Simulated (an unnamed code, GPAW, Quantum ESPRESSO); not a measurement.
# Photoemission of graphene with a substitutional Fe in every 8 sites, part 2 of 10

What would XPS and angle-resolved spectra of graphene with a substitutional Fe in every 8 sites look like?

unnamed code, Quantum ESPRESSO 7.5 and GPAW 26.7.0; DFT, PBEsol, plane-wave PAW, default files, scalar-relativistic (the session's first sound run).

So far, work function, upper face (eV): step 2 (the plain sheet) 4.34.

## (3) Relaxing the atoms

System of this step: FeC7. The cell holds 8 atoms: 1 Fe and 7 C. Cell: a = 4.934 Å, b = 4.934 Å, c = 14.601 Å, α = 90.0°, β = 90.0°, γ = 120.0°. It derives from C. How the cell was made: modified sheet; atom substituted; group: Fe. Vacuum lies along c.

Levels and vacuum steps follow bond lengths, so the atoms are relaxed first. A dipole correction cancels the field between unlike faces.

Contents of input.yaml:

```yaml
crystal:
  lattice:
    - [4.934, 0.0, 0.0]
    - [-2.467, 4.2729693423, 0.0]
    - [0.0, 0.0, 14.6010515404]
  atoms:
    - { symbol: Fe, position: [0.327920513, 0.666372856, 0.520582474], spin: 3.0 }
    - { symbol: C, position: [0.663609085, 0.330578409, 0.481453757] }
    - { symbol: C, position: [0.333228468, 0.172283437, 0.480892979], spin: 0.3 }
    - { symbol: C, position: [0.169938886, 0.837321356, 0.480797257], spin: 0.3 }
    - { symbol: C, position: [0.16190415, 0.328684251, 0.480429405], spin: 0.3 }
    - { symbol: C, position: [0.834904946, 0.666445207, 0.480079016], spin: 0.3 }
    - { symbol: C, position: [0.830563658, 0.164953552, 0.479951749], spin: 0.3 }
    - { symbol: C, position: [0.672115388, 0.834290872, 0.479417526], spin: 0.3 }
magnetization:
  spin_polarized: true
kpoints:
  mp_grid: { grid: [6, 6, 1] }
scf:
  occupations: { method: fermi_dirac, width: 0.03 }
  n_extra_bands: 8
hamiltonian:
  xc: pbesol
  pseudopotentials: { kind: paw }
output:
  forces: true
  write_potential: true
  volumetric_format: []
efield:
  axis: 3
  dipole_correction: true
relax:
  f_tol: 0.03
  max_steps: 45
```

Launch:

```
$ dft run input.yaml --threads 4 --pin off --max-ram 22528MiB --backend cpu --events-out ev --progress --plain --runs-dir out
```

Numbers of over 12 decimals in the logs are rounded to 6 here.

Output:

```text
Warning: the band count 30 (scf.n_extra_bands) hosts the net moment |M| = 4.8000 μB (N_el = 44) but caps the reachable moment at 2·n_bands − N_el = 16.0000 μB, below the 33 bands that the automatic rule leaves for it — a moment growing past the seed, or the majority channel's smearing tail, pins there with fewer empty majority states than that count leaves; raise or omit scf.n_extra_bands unless the cap is intended
[...]
Crystal: 8 atoms, lattice volume = 307.831 Å³
Basis set: ecut = 420 eV, 6019 PW (Γ), exchange–correlation on 72×72×200 points (8 copies of the dense FFT grid, shifted against one another)
Bands: 30, of which v1, the nominal top of the filled ones, is band 22 counted from 1 (21 counted from 0)
Symmetry: 1 space group operations
k-points: 20 of 36 (time reversal used)
[...]
Starting moments: Σ|m| = 4.8 μB on 7 of 8 sites
[...]
SCF iter   1: F=—  HF=-6108.150952 eV  |F-HF|=—  |Δ(HF+E_count)|=         —  Δρ=3.97e-2 (↑3.44e-2 ↓3.97e-2)  dr2=1.34e1  dr2_m=8.93e-1  M=2.587 μB ∫|m|=2.802 μB  β_m=0.65  ethr=3.10e-3  p=0.000 e·Å  D=6.86e-8 V/Å  ΔV_dip=-0.00 eV  dr2_dipole=2.17e-2  V_vac-E_F(+/−)=4.41/4.41 eV  ⟨swp⟩=10.9  Hψ=7288  notcnv=0
[...]
efield: sawtooth ramp at fractional position 0.9500 (placed from the atoms, in the widest stretch of the axis that holds none; the zero of the levels goes with the place), width 0.1000; the density the first Hamiltonian is built on has a dipole p = 0.000 e·Å; the dipole correction subtracts the counter field D = 6.86e-8 V/Å, which shifts the + side's vacuum level by -0.00 eV against the − side's; the planar-averaged density in the ramp window peaks in size at 6.7e-6 e/Å³
[...]
spin=Collinear: LDOS preconditioning applied to the charge; magnetization (m = ρ↑ − ρ↓) channel mixes plain (no charge-response kernel on spin).
SCF iter   2: F=—  HF=-6136.830718 eV  |F-HF|=—  |Δ(HF+E_count)|=    2.87e1  Δρ=2.45e-2 (↑2.45e-2 ↓2.32e-2)  dr2=4.76e0  dr2_m=4.10e-1  M=2.167 μB ∫|m|=2.551 μB  β_m=0.51  ethr=3.10e-3  p=-0.029 e·Å  D=-1.69e-2 V/Å  ΔV_dip=0.25 eV  dr2_dipole=2.72e-2  V_vac-E_F(+/−)=4.13/3.89 eV  ⟨swp⟩=3.0  Hψ=2636  notcnv=0  defer=96
density mixer auto → msr1: a metal under ldos (density of states about μ 0.88 of a free-electron gas's, 50 screened modes)
SCF iter   3: F=—  HF=-6165.861762 eV  |F-HF|=—  |Δ(HF+E_count)|=    2.90e1  Δρ=1.22e-2 (↑1.22e-2 ↓1.17e-2)  dr2=1.96e-1  dr2_m=3.08e-1  M=1.157 μB ∫|m|=1.798 μB  β_m=0.76  ethr=3.10e-3  p=0.024 e·Å  D=1.40e-2 V/Å  ΔV_dip=-0.20 eV  dr2_dipole=2.30e-3  V_vac-E_F(+/−)=3.92/4.13 eV  ⟨swp⟩=5.5  Hψ=3317  notcnv=0  defer=96
[...]
SCF iter  15: F=-6168.267352 eV  HF=-6168.267352 eV  |F-HF|=4.74e-9  |Δ(HF+E_count)|=   5.42e-9  Δρ=1.09e-6 (↑8.79e-7 ↓1.09e-6)  dr2=1.22e-8  dr2_m=1.05e-9  M=0.000 μB ∫|m|=0.000 μB  ethr=1.41e-10  p=0.146 e·Å  D=8.56e-2 V/Å  ΔV_dip=-1.25 eV  dr2_dipole=7.63e-10  V_vac-E_F(+/−)=3.62/4.87 eV  ⟨swp⟩=7.0  Hψ=8080  notcnv=0
WARN: the starting moments were not kept: the SCF closed with an absolute magnetisation of 8.2e-5 μB, where they sum to 4.8 μB in size (7 sites). That is at most 0.1 of that sum. Measured as dr2_m measures the in/out step, that magnetisation stands 7.1e-10 eV from none, at or under the dr2_threshold of 2.3e-5 eV: it is no larger than a step whose dr2_m would equal this threshold. The system may hold no moment; this S [...]
SCF 1 converged in 15 iterations: F = -6168.267352 eV  dr2 = 1.22e-8
[...]
relax step   1: F+E_penalty+E_count = -6168.26735170 eV  Δ(F+E_penalty+E_count) = +0.000e0 eV  max|allowed force component| = 8.930e0 eV/Å  Δτ_max = 0.0000 Å  (15 SCF iters, dr2 threshold 2.25e-5 eV, accepted)
[...]
Starting moments: Σ|m| = 4.8 μB on 7 of 8 sites; this step starts from the density that it was given
[...]
iter 1 solved again at ethr=7.44e-4 eV; its pass at ethr=3.10e-3 eV (dr2=3.27e-1 eV) is discarded
SCF iter   1: F=—  HF=-6169.050290 eV  |F-HF|=—  |Δ(HF+E_count)|=         —  Δρ=1.63e-2 (↑1.62e-2 ↓1.63e-2)  dr2=3.28e-1  dr2_m=6.54e-1  M=0.000 μB ∫|m|=0.063 μB  β_m=0.30  ethr=7.44e-4  p=0.146 e·Å  D=8.56e-2 V/Å  ΔV_dip=-1.25 eV  dr2_dipole=2.13e-3  V_vac-E_F(+/−)=3.76/5.01 eV  ⟨swp⟩=1.0  Hψ=6429  notcnv=0  defer=100
efield: sawtooth ramp at fractional position 0.9500 (handed on by an earlier solve), width 0.1000; the density the first Hamiltonian is built on has a dipole p = 0.146 e·Å; the dipole correction subtracts the counter field D = 8.56e-2 V/Å, which shifts the + side's vacuum level by -1.25 eV against the − side's; the planar-averaged density in the ramp window peaks in size at 6.7e-6 e/Å³
[...]
spin=Collinear: Resta preconditioning applied to the charge; magnetization (m = ρ↑ − ρ↓) channel mixes plain (no charge-response kernel on spin).
SCF iter   2: F=—  HF=-6169.114450 eV  |F-HF|=—  |Δ(HF+E_count)|=   6.42e-2  Δρ=1.20e-2 (↑1.20e-2 ↓1.10e-2)  dr2=9.66e-2  dr2_m=3.24e-1  M=0.000 μB ∫|m|=0.049 μB  β_m=0.30  ethr=7.44e-4  p=0.135 e·Å  D=7.93e-2 V/Å  ΔV_dip=-1.16 eV  dr2_dipole=1.35e-3  V_vac-E_F(+/−)=3.70/4.86 eV  ⟨swp⟩=2.5  Hψ=1751  notcnv=0  defer=126  κ⁻¹=1.0e0(r=1)
density mixer auto → broyden: gapped, with many states about μ (density of states about μ 0.94 of a free-electron gas's, 50 screened modes)
SCF iter   3: F=—  HF=-6169.232971 eV  |F-HF|=—  |Δ(HF+E_count)|=   1.19e-1  Δρ=7.71e-3 (↑7.71e-3 ↓7.43e-3)  dr2=2.39e-2  dr2_m=1.50e-1  M=0.000 μB ∫|m|=0.037 μB  β_m=0.30  ethr=2.20e-4  p=0.146 e·Å  D=8.59e-2 V/Å  ΔV_dip=-1.25 eV  dr2_dipole=1.05e-4  V_vac-E_F(+/−)=3.65/4.90 eV  ⟨swp⟩=2.6  Hψ=2142  notcnv=0  defer=134  κ⁻¹=1.6e-1(r=2)
[...]
SCF iter  10: F=-6169.325023 eV  HF=-6169.325023 eV  |F-HF|=9.10e-8  |Δ(HF+E_count)|=   1.22e-6  Δρ=7.02e-6 (↑7.02e-6 ↓4.80e-6)  dr2=2.30e-7  dr2_m=4.10e-8  M=0.000 μB ∫|m|=0.001 μB  ethr=9.57e-10  p=0.167 e·Å  D=9.83e-2 V/Å  ΔV_dip=-1.44 eV  dr2_dipole=4.28e-9  V_vac-E_F(+/−)=3.44/4.87 eV  ⟨swp⟩=8.0  Hψ=8821  notcnv=0
the starting moments were not kept: the SCF closed with an absolute magnetisation of 5.4e-4 μB, where they sum to 4.8 μB in size (7 sites). That is at most 0.1 of that sum. Measured as dr2_m measures the in/out step, that magnetisation stands 4.8e-8 eV from none, at or under the dr2_threshold of 1.0e-4 eV: it is no larger than a step whose dr2_m would equal this threshold.
SCF 2 converged in 10 iterations: F = -6169.325023 eV  dr2 = 2.30e-7
[...]
relax step   2: F+E_penalty+E_count = -6169.32502314 eV  Δ(F+E_penalty+E_count) = -1.058e0 eV  max|allowed force component| = 5.861e0 eV/Å  Δτ_max = 0.0952 Å  (10 SCF iters, dr2 threshold 1.00e-4 eV, accepted)
[...]
SCF iter  10: F=-6170.048224 eV  HF=-6170.048224 eV  |F-HF|=4.22e-8  |Δ(HF+E_count)|=   1.51e-6  Δρ=6.28e-6 (↑6.28e-6 ↓5.32e-6)  dr2=2.67e-7  dr2_m=2.84e-8  M=0.000 μB ∫|m|=0.000 μB  ethr=5.67e-9  p=0.210 e·Å  D=1.24e-1 V/Å  ΔV_dip=-1.81 eV  dr2_dipole=4.07e-9  V_vac-E_F(+/−)=2.93/4.74 eV  ⟨swp⟩=8.2  Hψ=8855  notcnv=0
[...]
SCF 3 converged in 10 iterations: F = -6170.048224 eV  dr2 = 2.67e-7
[...]
relax step   3: F+E_penalty+E_count = -6170.04822398 eV  Δ(F+E_penalty+E_count) = -7.232e-1 eV  max|allowed force component| = 3.090e-1 eV/Å  Δτ_max = 0.2000 Å  (10 SCF iters, dr2 threshold 1.00e-4 eV, accepted)
[...]
relax step   4: F+E_penalty+E_count = -6170.05246592 eV  Δ(F+E_penalty+E_count) = -4.242e-3 eV  max|allowed force component| = 3.150e-1 eV/Å  Δτ_max = 0.0605 Å  (11 SCF iters, dr2 threshold 5.97e-6 eV, accepted)
[...]
relax step   5: F+E_penalty+E_count = -6170.06289594 eV  Δ(F+E_penalty+E_count) = -1.043e-2 eV  max|allowed force component| = 7.353e-2 eV/Å  Δτ_max = 0.0323 Å  (10 SCF iters, dr2 threshold 6.20e-6 eV, accepted)
SCF iter   1: F=—  HF=-6170.063136 eV  |F-HF|=—  |Δ(HF+E_count)|=         —  Δρ=1.84e-4 (↑1.84e-4 ↓1.80e-4)  dr2=1.25e-4  dr2_m=5.52e-5  M=-0.000 μB ∫|m|=0.001 μB  β_m=0.30  ethr=1.22e-6  p=0.213 e·Å  D=1.25e-1 V/Å  ΔV_dip=-1.83 eV  dr2_dipole=3.08e-7  V_vac-E_F(+/−)=2.94/4.77 eV  ⟨swp⟩=2.1  Hψ=2802  notcnv=0  defer=76
[...]
SCF iter  10: F=-6170.063047 eV  HF=-6170.063047 eV  |F-HF|=5.66e-9  |Δ(HF+E_count)|=   7.17e-9  Δρ=6.18e-7 (↑6.18e-7 ↓6.14e-7)  dr2=6.01e-9  dr2_m=1.45e-12  M=0.000 μB ∫|m|=0.000 μB  ethr=5.45e-12  p=0.213 e·Å  D=1.25e-1 V/Å  ΔV_dip=-1.83 eV  dr2_dipole=8.64e-11  V_vac-E_F(+/−)=2.94/4.77 eV  ⟨swp⟩=5.0  Hψ=7059  notcnv=0
[...]
SCF 6 converged in 10 iterations: F = -6170.063047 eV  dr2 = 6.01e-9
relax step   6: F+E_penalty+E_count = -6170.06304666 eV  Δ(F+E_penalty+E_count) = -1.507e-4 eV  max|allowed force component| = 2.144e-3 eV/Å  Δτ_max = 0.0018 Å  (10 SCF iters, accepted)
NSCF: frozen V_eff on 20 k-points
the band table was solved once a step of the walk had ended and its energy, with any forces and stress, was formed, with the checks that follow a solve (7515 applications of the Hamiltonian). They found nothing against the state; the energy, forces and stress were not computed again (output.eigenvalues in the input reference)
[...]
SCF converged after 10 iterations
Stability not checked: this state was not tested for a lower state beside it, because the mixer in use, unlike msr1, does not test its closes by its own steps (another_mixer; see scf.mixing.algorithm and scf.lower_state_search)
Magnetization: 0.0000 μB (22.0000 up, 22.0000 down)
Absolute magnetization: 0.0000 μB (∫|ρ↑−ρ↓|, with the PAW one-centre terms)
[...]
Per-site moments (μB) at R_I (Å): [(5.190497927352532e-7, 0.710202), (5.12804559954822e-8, 0.585028), (-8.419225419628231e-8, 0.579587), (-4.0444974932594367e-8, 0.579587), (-6.015687188099113e-8, 0.579600), (-8.921559618937077e-8, 0.579597), (-1.1489941439489218e-7, 0.579622), (-7.749450709131021e-8, 0.579608)]
Free energy (F): -6170.063047 eV
[...]
Internal energy: -6170.059354 eV  (E = F + TS)
E sigma→0 (E₀):  -6170.061201 eV
Entropy (-TS):   -0.003692 eV (-0.462 meV/atom)
Fermi energy:    -0.848081 eV
Dipole field:    D = 0.125468 V/Å  (p = 0.213444 e·Å, saw-weighted, corrected)
Work function:   Φ+ = 2.9377 eV   Φ− = 4.7697 eV
Levels:          The Fermi level and band energies are counted from a zero that moves with the ramp; work functions are not
[...]
--- Forces (eV/Å), atoms counted from 1 ---
  atom   1  Fe     0.00196020    -0.00067350    -0.00216120
  atom   2  C     -0.00040021     0.00031147     0.00020120
  atom   3  C      0.00064791     0.00072420     0.00047608
  atom   4  C      0.00052540    -0.00094392     0.00155098
  atom   5  C     -0.00126905    -0.00034800     0.00041987
  atom   6  C      0.00026035    -0.00152927    -0.00014487
  atom   7  C     -0.00189276     0.00130630    -0.00009950
  atom   8  C      0.00017187     0.00115202    -0.00038151
  max |Σ_I F_I| component: 1.39e-4 eV/Å
--- Band table (eV; the first three rows and the last of 40) ---
  k-point 0 ↑: bands = [... 18 lower, -2.5659, -2.3719, -0.8838, -0.8834, -0.8529, 0.5717, 1.0109, 1.0115, ... 4 higher]
  k-point 1 ↑: bands = [... 18 lower, -2.7373, -2.5300, -1.1612, -0.9906, -0.5609, 0.8122, 1.3846, 1.6840, ... 4 higher]
  k-point 2 ↑: bands = [... 18 lower, -3.0522, -2.8023, -1.2843, -1.1297, -0.2242, 1.0436, 1.8368, 2.0152, ... 4 higher]
  k-point 19 ↓: bands = [... 18 lower, -3.1992, -2.9789, -1.3122, -1.1841, -0.0091, 0.7632, 2.1074, 2.2331, ... 4 higher]
--- Relaxed structure (6 steps of the walk, 6 accepted, 0 SCFs on fresh bases) ---
  F+E_penalty+E_count = -6170.06304666 eV   max|allowed force component| = 2.144e-3 eV/Å
  atoms:
    - { symbol: Fe, position: [0.332495, 0.666811, 0.541728] }
    - { symbol: C, position: [0.665976, 0.333439, 0.475381] }
    - { symbol: C, position: [0.334089, 0.167523, 0.474176] }
    - { symbol: C, position: [0.159592, 0.839820, 0.481258] }
    - { symbol: C, position: [0.159630, 0.320762, 0.481312] }
    - { symbol: C, position: [0.831878, 0.665328, 0.474193] }
    - { symbol: C, position: [0.831909, 0.167481, 0.474213] }
    - { symbol: C, position: [0.678616, 0.839766, 0.481343] }
```

It took 86 s on 4 threads of Arm Neoverse V1, shared host; peak memory 0.75 GiB; 5.6 min of CPU time.

Step by step:

```
step  energy less that of the first step (eV)  largest force component (eV/Å)
   1                                   0.0000                          8.9304
   2                                  -1.0577                          5.8614
   3                                  -1.7809                          0.3090
   4                                  -1.7851                          0.3150
   5                                  -1.7955                          0.0735
   6                                  -1.7957                          0.0021
```

The atoms that moved most (Å):

```
atom      dx      dy      dz  length
 Fe1   0.021   0.002   0.309   0.310
  C3   0.016  -0.020  -0.098   0.101
  C2   0.005   0.012  -0.089   0.090
  C6  -0.012  -0.005  -0.086   0.087
  C7   0.000   0.011  -0.084   0.084
  C4  -0.057   0.011   0.007   0.059
  C8   0.019   0.023   0.028   0.041
  C5   0.008  -0.034   0.013   0.037
```

Numbers from this step:

```
free energy               : -6170.0630 eV
energy at zero smearing   : -6170.0612 eV
smearing term TS          : 0.003692 eV
Fermi energy              : -0.8481 eV
symmetry operations       : 1
work function, upper face : 2.938 eV
work function, lower face : 4.770 eV
```

The relaxation ends 224 meV an atom lower, with a largest force component of 0.0021 eV/Å. The starting moments have collapsed: the run ends non-magnetic.

## (4) Bands, DOS and potential

The main run: bands along the zone's path, the projected DOS and the planar potential. The cell holds 4 small cells, so the bands are unfolded.

Contents of input.yaml:

```yaml
crystal:
  lattice:
    - [4.934, 0.0, 0.0]
    - [-2.467, 4.2729693423, 0.0]
    - [0.0, 0.0, 14.6010515404]
  atoms:
    - { symbol: Fe, position: [0.3324951004, 0.6668114911, 0.54172816], spin: 3.0 }
    - { symbol: C, position: [0.6659755332, 0.3334388769, 0.4753812515] }
    - { symbol: C, position: [0.3340890865, 0.1675226892, 0.4741764784], spin: 0.3 }
    - { symbol: C, position: [0.1595917048, 0.839819602, 0.4812577269], spin: 0.3 }
    - { symbol: C, position: [0.15963039, 0.3207623297, 0.481312068], spin: 0.3 }
    - { symbol: C, position: [0.8318783713, 0.6653282907, 0.4741926266], spin: 0.3 }
    - { symbol: C, position: [0.8319090816, 0.1674810819, 0.4742128036], spin: 0.3 }
    - { symbol: C, position: [0.6786158262, 0.8397655784, 0.481343048], spin: 0.3 }
magnetization:
  spin_polarized: true
kpoints:
  mp_grid: { grid: [12, 12, 1] }
scf:
  occupations: { method: fermi_dirac, width: 0.03 }
  n_extra_bands: 8
hamiltonian:
  xc: pbesol
  pseudopotentials: { kind: paw }
output:
  forces: true
  write_potential: true
  volumetric_format: []
  efg: { contact_densities: true }
  dos:
    projected: true
    de: 0.05
    e_range: [-30, 12]
    method: { smearing: { sigma: 0.15, scheme: gaussian } }
  eigenstates:
    kpoints:
      - [-0.33333333, -0.33333333, 0.0]
      - [-0.36666667, -0.36666667, 0.0]
      - [-0.4, -0.4, 0.0]
      - [-0.43333333, -0.43333333, 0.0]
      - [-0.46666667, -0.46666667, 0.0]
      - [0.5, 0.5, 0.0]
      # [... 39 more points ...]
      - [-0.26666667, -0.46666667, 0.0]
      - [-0.3, -0.4, 0.0]
    e_range: [-10.0, 5.0]
    unfold: { supercell_matrix: [[2, 0, 0], [0, 2, 0], [0, 0, 1]] }
efield:
  axis: 3
  dipole_correction: true
```

Output:

```text
[...]
Crystal: 8 atoms, lattice volume = 307.831 Å³
Basis set: ecut = 420 eV, 6019 PW (Γ), exchange–correlation on 72×72×200 points (8 copies of the dense FFT grid, shifted against one another)
Bands: 30, of which v1, the nominal top of the filled ones, is band 22 counted from 1 (21 counted from 0)
Symmetry: 1 space group operations
k-points: 74 of 144 (time reversal used)
[...]
Starting moments: Σ|m| = 4.8 μB on 7 of 8 sites
[...]
SCF iter   1: F=—  HF=-6117.162702 eV  |F-HF|=—  |Δ(HF+E_count)|=         —  Δρ=4.38e-2 (↑3.85e-2 ↓4.38e-2)  dr2=1.28e1  dr2_m=2.13e0  M=1.994 μB ∫|m|=2.171 μB  β_m=0.51  ethr=3.10e-3  p=-0.000 e·Å  D=-6.93e-7 V/Å  ΔV_dip=0.00 eV  dr2_dipole=4.68e-2  V_vac-E_F(+/−)=4.56/4.56 eV  ⟨swp⟩=10.2  Hψ=26476  notcnv=0
[...]
SCF iter  17: F=-6170.066752 eV  HF=-6170.066752 eV  |F-HF|=5.68e-10  |Δ(HF+E_count)|=  3.05e-10  Δρ=2.19e-7 (↑1.79e-7 ↓2.19e-7)  dr2=6.21e-10  dr2_m=9.96e-12  M=-0.000 μB ∫|m|=0.000 μB  ethr=1.00e-12  p=0.213 e·Å  D=1.25e-1 V/Å  ΔV_dip=-1.83 eV  dr2_dipole=4.44e-11  V_vac-E_F(+/−)=2.92/4.75 eV  ⟨swp⟩=17.0  Hψ=33633  notcnv=0
SCF 1 converged in 17 iterations: F = -6170.066752 eV  dr2 = 6.21e-10
[...]
efield: sawtooth ramp at fractional position 0.9580 (kept from the solve that this one continues, or follows in the run), width 0.1000; the density the first Hamiltonian is built on has a dipole p = 0.213 e·Å; the dipole correction subtracts the counter field D = 1.25e-1 V/Å, which shifts the + side's vacuum level by -1.83 eV against the − side's; the planar-averaged density in the ramp window peaks in size at 9.0e-6 e/Å³
SCF converged after 17 iterations
Magnetization: -0.0000 μB (22.0000 up, 22.0000 down)
Absolute magnetization: 0.0000 μB (∫|ρ↑−ρ↓|, with the PAW one-centre terms)
[...]
Per-site moments (μB) at R_I (Å): [(-1.6639226545324257e-6, 0.710202), (5.933176031058863e-7, 0.585028), (-1.7937736498414064e-7, 0.579587), (4.1181474656756834e-7, 0.579587), (4.0811740932872814e-7, 0.579600), (-1.7461180464772017e-7, 0.579597), (-1.7289559441432235e-7, 0.579622), (4.046176007836132e-7, 0.579608)]
Free energy (F): -6170.066752 eV
[...]
Internal energy: -6170.065068 eV  (E = F + TS)
E sigma→0 (E₀):  -6170.065910 eV
Entropy (-TS):   -0.001685 eV (-0.211 meV/atom)
Fermi energy:    -0.818547 eV
Dipole field:    D = 0.125235 V/Å  (p = 0.213048 e·Å, saw-weighted, corrected)
Work function:   Φ+ = 2.9245 eV   Φ− = 4.7531 eV
[...]
--- Forces (eV/Å), atoms counted from 1 ---
  atom   1  Fe     0.00207760    -0.00069051    -0.01739587
  atom   2  C     -0.00029104     0.00029524     0.00416635
  atom   3  C     -0.00087913    -0.00017354     0.00177251
  atom   4  C      0.00542700    -0.00376719     0.00409872
  atom   5  C     -0.00126285     0.00536801     0.00296376
  atom   6  C      0.00028043     0.00015890     0.00110530
  atom   7  C     -0.00054264     0.00053319     0.00107622
  atom   8  C     -0.00480995    -0.00172400     0.00215934
  max |Σ_I F_I| component: 5.37e-5 eV/Å
[...]
atom   1  Fe V_zz =    +5.582878   η = 0.0026   by run symmetry: allowed
            electrostatic potential = -3193.680535 V   contact ρ = 100364.005780 e/Å³   contact ρ_s (e/Å³): all electrons -0.000003, valence -0.000007
  atom   2  C  V_zz =    +2.692247   η = 0.0001   by run symmetry: allowed
[...]
atom   3  C  V_zz =    +1.782127   η = 0.1261   by run symmetry: allowed
[...]
atom   4  C  V_zz =    +3.274965   η = 0.1888   by run symmetry: allowed
[...]
atom   5  C  V_zz =    +3.274432   η = 0.1893   by run symmetry: allowed
[...]
atom   6  C  V_zz =    +1.783015   η = 0.1259   by run symmetry: allowed
[...]
atom   7  C  V_zz =    +1.784627   η = 0.1255   by run symmetry: allowed
[...]
atom   8  C  V_zz =    +3.274155   η = 0.1896   by run symmetry: allowed
[...]
--- Band table (eV; the first three rows and the last of 148) ---
  k-point 0 ↑: bands = [... 18 lower, -2.5508, -2.3570, -0.8694, -0.8690, -0.8371, 0.5871, 1.0246, 1.0252, ... 4 higher]
  k-point 1 ↑: bands = [... 18 lower, -2.5981, -2.4136, -1.0195, -0.9021, -0.6967, 0.6641, 1.1301, 1.2301, ... 4 higher]
  k-point 2 ↑: bands = [... 18 lower, -2.7223, -2.5149, -1.1457, -0.9762, -0.5454, 0.8275, 1.3984, 1.6978, ... 4 higher]
  k-point 73 ↓: bands = [... 18 lower, -3.1843, -2.9644, -1.2964, -1.1698, 0.0067, 0.7787, 2.1226, 2.2483, ... 4 higher]
```

It took 1.7 min on 4 threads; peak memory 1.3 GiB.

Numbers from this step:

| Quantity | Value |
| --- | --- |
| free energy | -6170.0668 eV |
| energy at zero smearing | -6170.0659 eV |
| smearing term TS | 0.001685 eV |
| Fermi energy | -0.8185 eV |
| share of occupied states in no projected shell | 0.0065 of the occupied states in the window |
| DOS at the Fermi level | 1.324 states/eV/cell |
| work function, upper face | 2.924 eV |
| work function, lower face | 4.753 eV |

(Continued in part 3 of 10.)

[Logs are printed without paths, hosts, clocks, repeated set-up lines and the standing remarks that a program may print on its own settings, such as how far it seeks lower states.]

[Hosts, paths, dates, database ids (printed as entryN), source tags and the programs' standing remarks are cut or masked in the printed files.]

[Maps of the electrostatic potential energy from the unnamed code leave out the sawtooth potential of an applied field or a dipole correction, so their vacuum need not be flat; work functions include it.]
